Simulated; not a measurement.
**Functionals, potentials and the resistivity of NbAs (I4_1md)**

How much do the functional and the lattice constant change phonon scattering in NbAs (I4_1md)? The first relaxation steps of the session are not shown, so no cell shown is the starting entry, unless a step says so.

Program: an electronic-structure code. Level of theory: DFT PBE, scalar-relativistic, plane waves, PAW, in the first sound run; inputs show where later runs differ. Results are calculated unless marked as measured.

**1. The cell after earlier relaxation steps**

The structure is tetragonal, space group I4_1md (No. 109). Conventional cell: a = 3.473 Å, b = 3.473 Å, c = 11.752 Å, α = 90.00°, β = 90.00°, γ = 90.00°. Nearest to Nb lie 6 As at 2.63 to 2.64 Å. Nearest to As lie 6 Nb at 2.63 to 2.64 Å. Farther neighbours are not listed.

**2. Tight relaxation**

Phonons are second derivatives about the minimum, so the remaining forces must be small: the thresholds are tightened. Earlier relaxation steps are not shown.

Input file input.yaml:

```yaml
crystal:
  lattice:
    - [-1.7366495532, 1.7366495532, 5.8760991175]
    - [1.7366495532, -1.7366495532, 5.8760991175]
    - [1.7366495532, 1.7366495532, -5.8760991175]
  atoms:
    - { symbol: Nb, position: [-0.0010989685, -0.0010989685, 0.0] }
    - { symbol: Nb, position: [0.7489010315, 0.2489010315, 0.5] }
    - { symbol: As, position: [0.4170989685, 0.4170989685, 0.0] }
    - { symbol: As, position: [0.1670989685, 0.6670989685, 0.5] }
kpoints:
  mp_grid: { grid: [12, 12, 12] }
hamiltonian:
  xc: pbe
scf:
  occupations: { method: methfessel_paxton, width: 0.2 }
output:
  forces: true
  stress: true
  eigenvalues: true
relax:
  adjacent_minimum: "off"
  f_tol: 0.001
  max_steps: 60
  cell: { stress_tol: 0.01 }
```

The run is started by

```sh
$ dft run input.yaml --threads 16 --pin off --max-ram 122880MiB --backend cuda --events-out ev --progress --plain --runs-dir out
```

Numbers of over 12 decimals in the logs are rounded to 6 here.

The program printed:

```text
[the first part of the log is left out]
  E_vpaw       = 247.293223  (= ΣTr[D̂ρ^β])
  E_aug_tail   = 0.000028  (compensation charges beyond the density's cutoff)
  E_ewald      = -6162.503675
  E_smearing   = 0.001876  (= −TS)
  E_closure    = 0.000000  (closes the sum)
  Σ components = -18819.602715   (vs F -18819.602715, Δ=0.00e0)
--- Forces (eV/Å), atoms counted from 1 ---
  atom   1  Nb    -0.00000000     0.00000000    -0.00099055
  atom   2  Nb     0.00000000    -0.00000000    -0.00099055
  atom   3  As    -0.00000000     0.00000000     0.00099055
  atom   4  As     0.00000000    -0.00000000     0.00099055
  max |Σ_I F_I| component: 6.14e-9 eV/Å
--- Stress (GPa, compression-positive) ---
       -0.004887       0.000000       0.000000
        0.000000      -0.004887      -0.000000
        0.000000      -0.000000      -0.009577
  P = ⅓ Tr σ = -0.0065 GPa (-0.065 kbar)
--- Band table (eV; the first three rows and the last of 163) ---
  k-point 0: bands = ["-39.1997", "-39.1738", "-19.5517", "-19.5517", "-19.5387", "-19.5343", "-19.5317", "-19.5304", "-19.5255", "-19.5255", "-19.5245", "-19.5223", "-15.3981", "-15.3027", "-15.3027", "-15.1619", "-15.1619", "-15.1070", "2.8272", "5.0156", "9.8706", "13.1844", "13.7721", "13.7721", "13.9508", "14.3066", "14.5880", "14.5880", "16.6290", "17.1829", "18.3347", "18.8541", "18.8541", "19.6660"]
  k-point 1: bands = ["-39.1978", "-39.1728", "-19.5522", "-19.5513", "-19.5381", "-19.5343", "-19.5328", "-19.5318", "-19.5253", "-19.5253", "-19.5233", "-19.5217", "-15.3915", "-15.3151", "-15.3122", "-15.1749", "-15.1707", "-15.1064", "2.9924", "5.0688", "9.9767", "12.8327", "13.6069", "13.7177", "13.7190", "14.1392", "14.6809", "14.8092", "16.3968", "16.8923", "18.2939", "18.5856", "19.0898", "19.4610"]
  k-point 2: bands = ["-39.1925", "-39.1703", "-19.5537", "-19.5501", "-19.5367", "-19.5366", "-19.5345", "-19.5334", "-19.5249", "-19.5248", "-19.5209", "-19.5199", "-15.3814", "-15.3481", "-15.3292", "-15.2071", "-15.1941", "-15.1078", "3.4456", "5.1875", "10.3271", "12.0956", "12.7651", "13.1256", "13.3326", "14.3667", "15.0497", "15.1553", "16.2651", "16.2714", "18.0581", "18.4541", "19.4702", "19.5370"]
  k-point 162: bands = ["-39.1868", "-39.1868", "-19.5533", "-19.5533", "-19.5360", "-19.5360", "-19.5310", "-19.5310", "-19.5240", "-19.5240", "-19.5238", "-19.5238", "-15.3102", "-15.3102", "-15.2545", "-15.2545", "-15.1542", "-15.1542", "3.7285", "3.7285", "12.0146", "12.0146", "13.3582", "13.3582", "13.5106", "13.5106", "15.3966", "15.3966", "16.8926", "16.8926", "17.8434", "17.8434", "19.0439", "19.0439"]
--- Relaxed structure (1 steps of the walk, 1 accepted, 1 SCFs on fresh bases) ---
  F+E_penalty+E_count = -18819.60271498 eV   max|allowed force component| = 9.905e-4 eV/Å   (the final SCF, on the basis selected at the relaxed cell)
  cell:  # Å, volume = 70.8881 Å³
    - [-1.7366495532, 1.7366495532, 5.8760991175]
    - [1.7366495532, -1.7366495532, 5.8760991175]
    - [1.7366495532, 1.7366495532, -5.8760991175]
  atoms:
    - { symbol: Nb, position: [-0.00109897, -0.00109897, 0.0] }
    - { symbol: Nb, position: [0.7489010315, 0.2489010315, 0.5] }
    - { symbol: As, position: [0.417099, 0.417099, 0.0] }
    - { symbol: As, position: [0.167099, 0.6670989685, 0.5] }
```

It took 2.5 s on 1 × NVIDIA GB200 with 16 threads of Arm Neoverse V2, shared host; peak memory 1.2 GiB; 8.2 s of CPU time.

Little changed from the start: no atom moved by 0.005 Å and no cell edge by 0.1 %.

Numbers from this step:

```
pressure          : -0.006450 GPa
volume per atom   : 17.72 Å³/atom
metallic on mesh  : yes
gap on the k-mesh : 0 eV
```

The largest force is now 9.9e-4 eV/Å and the largest stress component 0.0096 GPa.

**3. Tight relaxation (LDA, PAW)**

The cell is relaxed at this level, with tight thresholds.

This step: DFT LDA, scalar-relativistic, plane waves, PAW.

input.yaml: that of step 2 with these lines changed.

```diff
@@ -13,3 +13,3 @@
 hamiltonian:
-  xc: pbe
+  xc: lda
 scf:
```

Total energies of two functionals don't compare.

The program printed:

```text
[the first part of the log is left out]
  E_aug_tail   = 0.000026  (compensation charges beyond the density's cutoff)
  E_ewald      = -6269.398896
  E_core_change = 5.001849  (= ΣΔE_core)
  E_smearing   = 0.001316  (= −TS)
  E_closure    = -0.000000  (closes the sum)
  Σ components = -18435.621380   (vs F -18435.621380, Δ=0.00e0)
--- Forces (eV/Å), atoms counted from 1 ---
  atom   1  Nb    -0.00000000     0.00000000    -0.00001470
  atom   2  Nb     0.00000000    -0.00000000    -0.00001470
  atom   3  As    -0.00000000    -0.00000000     0.00001476
  atom   4  As     0.00000000     0.00000000     0.00001476
  max |Σ_I F_I| component: 1.22e-7 eV/Å
--- Stress (GPa, compression-positive) ---
       -0.009634       0.000000      -0.000000
        0.000000      -0.009634      -0.000000
       -0.000000       0.000000      -0.002784
  P = ⅓ Tr σ = -0.0074 GPa (-0.074 kbar)
--- Band table (eV; the first three rows and the last of 163) ---
[...]
--- Relaxed structure (5 steps of the walk, 4 accepted, 1 SCFs on fresh bases) ---
[...]
cell:  # Å, volume = 67.3398 Å³
    - [-1.708838, 1.708838, 5.765146]
    - [1.708838, -1.708838, 5.765146]
    - [1.708838, 1.708838, -5.765146]
  atoms:
    - { symbol: Nb, position: [-0.00124744, -0.00124744, 0] }
    - { symbol: Nb, position: [0.748753, 0.248753, 0.5] }
    - { symbol: As, position: [0.417247, 0.417247, -7.079197039231607e-18] }
    - { symbol: As, position: [0.167247, 0.667247, 0.5] }
```

It took 5.1 s on 1 × NVIDIA GB200 with 16 threads; peak memory 1.2 GiB.

The steps of the relaxation:

```csv
step,energy less that of the first step (eV),largest force component (eV/Å),pressure (GPa),volume (Å³)
1,0.0000,0.0093,-8.54,70.89
2,0.0634,0.0331,13.42,63.19
3,-0.0979,0.0068,-0.95,67.71
4,-0.0991,0.0096,0.09,67.29
5,-0.0992,0.0000,0.00,67.34
6,-0.0987,0.0000,-0.01,67.34
```

The log counts 1 steps on a newly chosen plane-wave basis, not all of them marked here; energy and pressure can jump at such steps. Relaxation step 2 was tried and not accepted.

```csv
"conventional cell, symmetrised",before,after,change
a (Å),3.473,3.418,-1.6 %
b (Å),3.473,3.418,-1.6 %
c (Å),11.752,11.530,-1.9 %
volume (Å³/atom),17.72,16.83,-5.0 %
```

The relaxed structure:

```xyz
4
Lattice="-1.7088 1.7088 5.7651 1.7088 -1.7088 5.7651 1.7088 1.7088 -5.7651" Properties=species:S:1:pos:R:3 pbc="T T T"
Nb    0.0000    0.0000   -0.0144
Nb    0.0000    1.7088    2.8682
As    0.0000    0.0000    4.8110
As    1.7088    0.0000    1.9284
```

Numbers from this step:

- gap by band count: 0.004926 eV
- pressure: -0.007351 GPa
- volume per atom: 16.83 Å³/atom

The largest force is now 1.5e-5 eV/Å and the largest stress component 0.0096 GPa, small enough for phonons.

(Part 1 of 4 ends here.)

[Logs are printed without paths, hosts, clocks, repeated set-up lines and the standing remarks that a program may print on its own settings, such as how far it seeks lower states.]

[Hosts, paths, dates, database ids (printed as entryN), source tags and the programs' standing remarks are cut or masked in the printed files.]
